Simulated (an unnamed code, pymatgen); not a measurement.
# What cell gives these lines?

Radiation: neutrons of λ = 1.1545 Å. One phase. Its formula is Ti3SnPbS2. Its calculated density is 6.13 g/cm³.

The pattern is calculated, not measured: kinematic powder neutron diffraction, constant wavelength, bound coherent scattering lengths of natural elements, Lorentz factor 1/(sin² θ cos θ), nuclear scattering alone (pymatgen; no thermal factor). In this Laue class inequivalent planes fall at the same angle; a line is named by one strong member, which may differ between radiations. Listed are lines of intensity 2 or more between 0° and 50°, the first 20.

| 2θ (°) | I |
| --- | --- |
| 13.648 | 25.9 |
| 14.201 | 14.4 |
| 15.934 | 60.2 |
| 22.259 | 100.0 |
| 22.952 | 80.5 |
| 26.202 | 4.2 |
| 26.502 | 2.5 |
| 27.092 | 14.9 |
| 32.187 | 6.7 |
| 34.641 | 8.6 |
| 35.655 | 25.7 |
| 36.559 | 38.2 |
| 39.064 | 34.7 |
| 39.485 | 58.1 |
| 40.725 | 17.9 |
| 42.163 | 13.2 |
| 42.755 | 7.9 |
| 45.419 | 5.3 |
| 47.648 | 4.9 |
| 47.828 | 8.7 |

**Task.** Index the lines, give the cell and say what the absences tell of the space group.

The lines index on hexagonal axes, where 1/d² = 4(h² + hk + k²)/(3a²) + l²/c². Least squares over the listed lines gives 4/(3a²) = 0.037273 and 1/c² = 0.005095 Å⁻².

| 2θ (°) | 1/d² obs | hkl | 1/d² calc |
| --- | --- | --- | --- |
| 13.648 | 0.04237 | 101 | 0.04237 |
| 14.201 | 0.04585 | 003 | 0.04585 |
| 15.934 | 0.05765 | 012 | 0.05765 |
| 22.259 | 0.11182 | 110 | 0.11182 |
| 22.952 | 0.11879 | 104 | 0.11879 |
| 26.202 | 0.15419 | 021 | 0.15419 |
| 26.502 | 0.15768 | 113 | 0.15767 |
| 27.092 | 0.16464 | 015 | 0.16465 |
| 32.187 | 0.23061 | 024 | 0.23061 |
| 34.641 | 0.26600 | 211 | 0.26601 |
| 35.655 | 0.28129 | 122 | 0.28129 |
| 36.559 | 0.29524 | 116 | 0.29524 |
| 39.064 | 0.33545 | 300 | 0.33546 |
| 39.485 | 0.34243 | 214 | 0.34243 |
| 40.725 | 0.36335 | 018 | 0.36335 |
| 42.163 | 0.38828 | 125 | 0.38828 |
| 42.755 | 0.39874 | 027 | 0.39874 |
| 45.419 | 0.44728 | 220 | 0.44727 |
| 47.648 | 0.48964 | 131 | 0.48964 |
| 47.828 | 0.49313 | 223 | 0.49313 |

Cell: a = 5.9810 Å, c = 14.0098 Å; volume 434.0 Å³.

All indices obey -h+k+l=3n, so the lattice is rhombohedrally centred (R). The space group sets no further condition on zones or rows. Absences alone leave R3, R-3, R32, R3m and R-3m; intensities must choose among them.

Z = ρV/(1.6605 M) = 6.13 × 434.0/(1.6605 × 533.64) = 3.00, so Z = 3.

Structure used (Ti₃SnPbS₂, R-3m (no. 166)):

```csv
site,atom,x,y,z
3a,Pb,0,0,0
3b,Sn,1/3,2/3,1/6
9e,Ti,0,1/2,0
6c,S,1/3,2/3,0.8834
```

A made-up structure: cell and coordinates come from a r2SCAN relaxation of a made-up starting structure.

What the underlying runs cost (Ti3SnPbS2), all on 4 threads of Intel Xeon at 2.60GHz (Ice Lake), shared host:

| program | run | level | atoms | k-mesh | cutoff | wall time |
| --- | --- | --- | --- | --- | --- | --- |
| pymatgen | neutron powder pattern | – | – | – | – | 1.4 s |
| unnamed code | cell relaxation | r2SCAN | 7 | 6×6×6 | 500 eV | 40 s |

[Logs are printed without paths, hosts, clocks, repeated set-up lines and the standing remarks that a program may print on its own settings, such as how far it seeks lower states.]

[A formula made up here can match a known compound.]
